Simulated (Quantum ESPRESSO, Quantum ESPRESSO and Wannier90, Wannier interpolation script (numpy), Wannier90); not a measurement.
## 1T CrI2 monolayer: intrinsic Hall effects

Wanted: a Wannier model of 1T CrI2 monolayer with spin–orbit coupling, checked against the run, and its Hall response.

Method: PBE with U = 3.5 eV on Cr, plane waves, spinors with spin–orbit coupling; Wannier interpolation, in Quantum ESPRESSO and Wannier90.

This is a report of a sequence of runs, with most program output left out.

## Step 1: The structure

The cell holds 3 atoms: 1 Cr and 2 I. Its edges and angles: a = 3.814 Å, b = 3.814 Å, c = 16.210 Å, α = 90.0°, β = 90.0°, γ = 120.0°. own sheet built from covalent radii, 13 A of vacuum; start for a relaxation. Vacuum lies along c.

 

## Step 2: Coarse relaxation

The built sheet is only a guess, so atoms and in-plane cell are relaxed first, cheaply: no spin–orbit coupling and a coarse mesh. The height of the cell is held.

Input file relax.in:

```
&control
  calculation = 'vc-relax', prefix = 'w', outdir = './tmp', pseudo_dir = './pseudo', forc_conv_thr = 2e-03, etot_conv_thr = 1e-5, nstep = 45
/
&system
  ibrav = 0, nat = 3, ntyp = 2
  ecutwfc = 85
  occupations = 'smearing', smearing = 'fd', degauss = 0.003675
  nspin = 2
  starting_magnetization(1) = 0.321
/
&electrons
  conv_thr = 1e-09, mixing_beta = 0.4, electron_maxstep = 100
/
&ions
/
&cell
  cell_dofree = '2Dxy', press_conv_thr = 2.0
/
CELL_PARAMETERS angstrom
 3.8141600000 0.0000000000 0.0000000000
 -1.9070800000 3.3031590000 0.0000000000
 0.0000000000 0.0000000000 16.2100000000
ATOMIC_SPECIES
 Cr 1.0 Cr.upf
 I 1.0 I.upf
ATOMIC_POSITIONS crystal
 Cr 0.0000000000 0.0000000000 0.5000000000
 I 0.3333333300 0.6666666700 0.5989564000
 I 0.6666666700 0.3333333300 0.4010436000
K_POINTS automatic
 5 5 1 0 0 0
HUBBARD ortho-atomic
 U Cr-3d 3.5
```

On the command line:

```console
> OMP_NUM_THREADS=1 mpirun -n 4 pw.x -nk 4 -in relax.in > relax.out
```

Wall time 6.3 min (4 MPI ranks of Arm Neoverse V1, shared host).

Over 13 geometries the lattice constant goes from 3.814 to 4.098 Å and the thickness between the outer atoms from 3.21 to 3.36 Å; the total force ends at 0.0025 eV/Å.

## Step 3: Relaxation

A finer mesh and a tighter force limit finish the relaxation; a new start also renews the basis for the changed cell.

Input file relax.in:

```
&control
  calculation = 'vc-relax', prefix = 'w', outdir = './tmp', pseudo_dir = './pseudo', forc_conv_thr = 4e-04, etot_conv_thr = 1e-5, nstep = 45
/
&system
  ibrav = 0, nat = 3, ntyp = 2
  ecutwfc = 85
  occupations = 'smearing', smearing = 'fd', degauss = 0.003675
  nspin = 2
  starting_magnetization(1) = 0.321
/
&electrons
  conv_thr = 1e-09, mixing_beta = 0.4, electron_maxstep = 100
/
&ions
/
&cell
  cell_dofree = '2Dxy', press_conv_thr = 0.5
/
CELL_PARAMETERS angstrom
 4.0980182525 0.0000000000 0.0000000000
 -2.0490091263 3.5489879118 0.0000000000
 0.0000000000 0.0000000000 16.2100000000
ATOMIC_SPECIES
 Cr 1.0 Cr.upf
 I 1.0 I.upf
ATOMIC_POSITIONS crystal
 Cr 0.0000000000 -0.0000000000 0.5000000000
 I 0.3333333333 0.6666666667 0.6035436890
 I 0.6666666667 0.3333333333 0.3964563110
K_POINTS automatic
 6 6 1 0 0 0
HUBBARD ortho-atomic
 U Cr-3d 3.5
```

Wall time 7.5 min (4 MPI ranks).

Over 13 geometries the lattice constant goes from 4.098 to 4.153 Å and the thickness between the outer atoms from 3.36 to 3.31 Å; the total force ends at 4.0e-4 eV/Å.

## Step 4: SCF on spinors

Anomalous and spin Hall currents need spin–orbit coupling here, so the states are spinors from the start. The run fixes the density and the energy scale for the windows of the Wannier step. With the coupling on, the direction of the moments lowers the symmetry and decides which components may be finite.

Starting order: parallel moments, majority spin along (0.00, 0.00, 1.00).

Input file scf.in:

```
&control
  calculation = 'scf', prefix = 'w', outdir = './tmp', pseudo_dir = './pseudo'
/
&system
  ibrav = 0, nat = 3, ntyp = 2
  ecutwfc = 80
  occupations = 'smearing', smearing = 'fd', degauss = 0.003675
  nbnd = 39
  noncolin = .true., lspinorb = .true.
  starting_magnetization(1) = 0.321, angle1(1) = 0.0000, angle2(1) = 0.0000
/
&electrons
  conv_thr = 1e-09, mixing_beta = 0.4, mixing_mode = 'plain', electron_maxstep = 100
/
CELL_PARAMETERS angstrom
 4.15314350 0.00000000 0.00000000
 -2.07657175 3.59672777 0.00000000
 0.00000000 0.00000000 16.21000000
ATOMIC_SPECIES
 Cr 1.0 Cr.upf
 I 1.0 I.upf
ATOMIC_POSITIONS crystal
 Cr -0.00000000 -0.00000000 0.50000000
 I 0.33333333 0.66666667 0.60216888
 I 0.66666667 0.33333333 0.39783113
K_POINTS automatic
 6 6 1 0 0 0
HUBBARD ortho-atomic
 U Cr-3d 3.5
```

On the command line:

```console
> OMP_NUM_THREADS=1 mpirun -n 4 pw.x -nk 4 -in scf.in > scf.out
```

It took 2.1 min on 4 MPI ranks; 8.4 min of CPU time.

This step gave:

- Fermi energy: -0.5536 eV
- magnetization: 0, 0, 4.01 μB
- absolute magnetization: 4.58 μB

Spin moment in the sphere by atom:

| atom | x (μB) | y (μB) | z (μB) | size |
| --- | --- | --- | --- | --- |
| Cr1 | 0.00 | 0.00 | 3.94 | 3.94 |
| I2 | 0.00 | 0.00 | -0.11 | 0.11 |
| I3 | 0.00 | 0.00 | -0.11 | 0.11 |

The run ends ferromagnetic, in the typed pattern.

## Step 5: Reference path

A path that lies mostly off the mesh serves as the test of the interpolation.

Input file bands.in:

```
&control
  calculation = 'bands', prefix = 'w', outdir = './tmp', pseudo_dir = './pseudo', verbosity = 'low'
/
&system
  ibrav = 0, nat = 3, ntyp = 2
  ecutwfc = 80
  occupations = 'smearing', smearing = 'fd', degauss = 0.003675
  nbnd = 39
  noncolin = .true., lspinorb = .true.
  starting_magnetization(1) = 0.321, angle1(1) = 0.0000, angle2(1) = 0.0000
/
&electrons
  conv_thr = 1e-09, mixing_beta = 0.4, mixing_mode = 'plain', electron_maxstep = 100, diago_full_acc = .true.
/
CELL_PARAMETERS angstrom
 4.15314350 0.00000000 0.00000000
 -2.07657175 3.59672777 0.00000000
 0.00000000 0.00000000 16.21000000
ATOMIC_SPECIES
 Cr 1.0 Cr.upf
 I 1.0 I.upf
ATOMIC_POSITIONS crystal
 Cr -0.00000000 -0.00000000 0.50000000
 I 0.33333333 0.66666667 0.60216888
 I 0.66666667 0.33333333 0.39783113
K_POINTS crystal_b
4
 0.00000000 0.00000000 0.00000000 10
 0.50000000 0.00000000 0.00000000 10
 0.33333333 0.33333333 0.00000000 10
 0.00000000 0.00000000 0.00000000 10
HUBBARD ortho-atomic
 U Cr-3d 3.5
```

On the command line:

```console
> OMP_NUM_THREADS=1 mpirun -n 4 pw.x -nk 4 -in bands.in > bands.out
```

Run time: 4.7 min. Hardware: 4 MPI ranks.

## Step 6: States on the Wannier mesh

This interface needs every point of a uniform mesh, without symmetry, and many empty states for the outer window.

Input file nscf.in:

```
&control
  calculation = 'nscf', prefix = 'w', outdir = './tmp', pseudo_dir = './pseudo', verbosity = 'low'
/
&system
  ibrav = 0, nat = 3, ntyp = 2
  ecutwfc = 80
  occupations = 'smearing', smearing = 'fd', degauss = 0.003675
  nbnd = 102
  noncolin = .true., lspinorb = .true.
  starting_magnetization(1) = 0.321, angle1(1) = 0.0000, angle2(1) = 0.0000
  nosym = .true., noinv = .true.
/
&electrons
  conv_thr = 1e-09, mixing_beta = 0.4, mixing_mode = 'plain', electron_maxstep = 100, diago_full_acc = .true.
/
CELL_PARAMETERS angstrom
 4.15314350 0.00000000 0.00000000
 -2.07657175 3.59672777 0.00000000
 0.00000000 0.00000000 16.21000000
ATOMIC_SPECIES
 Cr 1.0 Cr.upf
 I 1.0 I.upf
ATOMIC_POSITIONS crystal
 Cr -0.00000000 -0.00000000 0.50000000
 I 0.33333333 0.66666667 0.60216888
 I 0.66666667 0.33333333 0.39783113
K_POINTS crystal
16
 0.0000000000 0.0000000000 0.0000000000 0.06250000
 0.0000000000 0.2500000000 0.0000000000 0.06250000
 0.0000000000 0.5000000000 0.0000000000 0.06250000
 ... (the rest of the uniform mesh)
HUBBARD ortho-atomic
 U Cr-3d 3.5
```

On the command line:

```console
> OMP_NUM_THREADS=1 mpirun -n 4 pw.x -nk 4 -in nscf.in > nscf.out
```

Elapsed: 8.7 min, on 4 MPI ranks.

## Step 7: Overlaps, projections and spin matrices

Overlaps between neighbouring points give spreads and the position operator; the spin matrices serve the spin current.

Input file pw2wan.in:

```
&inputpp
  outdir = './tmp', prefix = 'w', seedname = 'w'
  write_mmn = .true., write_amn = .true., write_spn = .true., spn_formatted = .true.
/
```

On the command line:

```console
> OMP_NUM_THREADS=1 mpirun -n 4 pw2wannier90.x -in pw2wan.in > pw2wannier90.out
```

It took 57 s on 4 MPI ranks.

## Step 8: Wannier90

The subspace is chosen for smoothness across the zone with the frozen states kept; with no localisation steps the functions are the projections of the trial orbitals on that subspace.

Input file w.win:

```
num_wann = 28
num_bands = 94
exclude_bands = 1-8
dis_win_max = 15.88
dis_froz_max = 2.45
dis_num_iter = 100
dis_conv_tol = 1e-7
dis_mix_ratio = 0.8
num_iter = 0
conv_tol = 1e-6
conv_window = 4
num_print_cycles = 50
guiding_centres = true
spinors = true
spn_formatted = true
write_u_matrices = true
begin projections
f=-0.000000,-0.000000,0.500000:s;d
f=0.333333,0.666667,0.602169:s;p
f=0.666667,0.333333,0.397831:s;p
end projections
begin unit_cell_cart
ang
 4.15314350 0.00000000 0.00000000
 -2.07657175 3.59672777 0.00000000
 0.00000000 0.00000000 16.21000000
end unit_cell_cart
begin atoms_frac
Cr -0.00000000 -0.00000000 0.50000000
I 0.33333333 0.66666667 0.60216888
I 0.66666667 0.33333333 0.39783113
end atoms_frac
mp_grid = 4 4 1
begin kpoints
 0.0000000000 0.0000000000 0.0000000000
 0.0000000000 0.2500000000 0.0000000000
 0.0000000000 0.5000000000 0.0000000000
 ... (the rest of the uniform mesh)
end kpoints
```

On the command line:

```console
> OMP_NUM_THREADS=1 mpirun -n 4 wannier90.x w > wannier90.out
```

Numbers from this step:

| Property | Result |
| --- | --- |
| gauge-invariant spread | 33.22 Å² |
| diagonal spread | 0.02721 Å² |
| off-diagonal spread | 11.53 Å² |
| total spread | 44.77 Å² |

## Step 9: Check of the interpolation

Before any sum the model is held against the path.

Input file w.win:

```
(the same file with)
geninterp = true
```

On the command line:

```console
> OMP_NUM_THREADS=1 postw90.x w > geninterp.out
```

Wannier model against the run's bands. The electronic bands at the labelled points (eV, zero at the Fermi level; # counts the bands kept):

| point | #13 | #14 | #15 | #16 | #17 | #18 | #19 | #20 |
| --- | --- | --- | --- | --- | --- | --- | --- | --- |
| Γ | -1.42 | -1.07 | -1.00 | 0.15 | 0.26 | 2.95 | 4.20 | 4.23 |
| halfway | -1.84 | -1.64 | -1.55 | -0.63 | 0.22 | 3.98 | 4.40 | 4.46 |
| M | -2.28 | -2.28 | -2.09 | -0.44 | 0.38 | 2.81 | 2.97 | 4.33 |
| halfway | -2.45 | -2.19 | -2.11 | -0.66 | 0.23 | 3.68 | 3.79 | 4.33 |
| K | -2.34 | -2.21 | -2.17 | -0.77 | 0.15 | 4.34 | 4.37 | 4.45 |
| halfway | -1.97 | -1.91 | -1.50 | -0.69 | 0.13 | 4.21 | 4.33 | 4.38 |
| Γ | -1.42 | -1.07 | -1.00 | 0.15 | 0.26 | 2.95 | 4.20 | 4.23 |

The same for DFT:

| point | #13 | #14 | #15 | #16 | #17 | #18 | #19 | #20 |
| --- | --- | --- | --- | --- | --- | --- | --- | --- |
| Γ | -1.42 | -1.07 | -1.00 | 0.15 | 0.26 | 2.95 | 3.36 | 3.67 |
| M | -2.28 | -2.28 | -2.09 | -0.44 | 0.38 | 2.81 | 2.97 | 3.61 |
| K | -2.30 | -2.23 | -2.17 | -0.80 | 0.12 | 3.61 | 3.82 | 4.02 |
| Γ | -1.42 | -1.07 | -1.00 | 0.15 | 0.26 | 2.95 | 3.36 | 3.67 |

Read from the output:

```
miss along the path near the Fermi energy, r.m.s.  : 0.0181 eV
miss along the path near the Fermi energy, largest : 0.0751 eV
```

## Step 10: Hall conductivity by postw90

postw90 sums the same curvature point by point at zero temperature, here on a coarse mesh as a check of size and sign.

Input file w.win:

```
(the same file with)
berry = true
berry_task = ahc
berry_kmesh = 44 44 1
berry_curv_adpt_kmesh = 3
berry_curv_adpt_kmesh_thresh = 200
fermi_energy_min = -1.5536
fermi_energy_max = 0.4464
fermi_energy_step = 0.1
```

On the command line:

```console
> OMP_NUM_THREADS=1 mpirun -n 4 postw90.x w > ahc.out
```

T = 0 K, mesh [44, 44, 1]. Table of anomalous Hall conductivity, xy by shift of the Fermi energy, zero at the Fermi energy typed for the model:

| shift of the Fermi energy (eV) | anomalous Hall conductivity, xy (e²/h) |
| --- | --- |
| -1.000 | 0 |
| -0.900 | 0 |
| -0.800 | 0 |
| -0.700 | -0.021 |
| -0.600 | -0.087 |
| -0.500 | -0.122 |
| -0.400 | -0.165 |
| -0.300 | -0.185 |
| -0.200 | -0.186 |
| -0.100 | -0.167 |
| 0.000 | -0.115 |
| 0.100 | -0.033 |
| 0.200 | 0.254 |
| 0.300 | 0.023 |
| 0.400 | 0 |
| 0.500 | 0 |
| 0.600 | 0 |
| 0.700 | 0 |
| 0.800 | 0 |
| 0.900 | 0 |
| 1.000 | 0 |

The scan is centred on the Fermi energy typed for the model. At zero temperature and on this coarse mesh it is a rough check: at zero shift it gives -0.115 against -0.020 from the script's dense sum, whose Fermi energy is moved by +103 meV.

[end of part 1 of 2]

[Logs and program files are shortened in this print: banners, set-up blocks, solver, clock and traceback lines can be left out without a mark of their own.]

[Logs are printed without paths, hosts, clocks, repeated set-up lines and the standing remarks that a program may print on its own settings, such as how far it seeks lower states.]

[Hosts, paths, dates, database ids (printed as entryN), source tags and the programs' standing remarks are cut or masked in the printed files.]

[Where a cell is said to come from a database of computed structures, the database is the Materials Project.]

[Lattice constants of own cells that a recipe calls measured were typed without a cited source.]

[This study's Quantum ESPRESSO runs used version 7.5.]
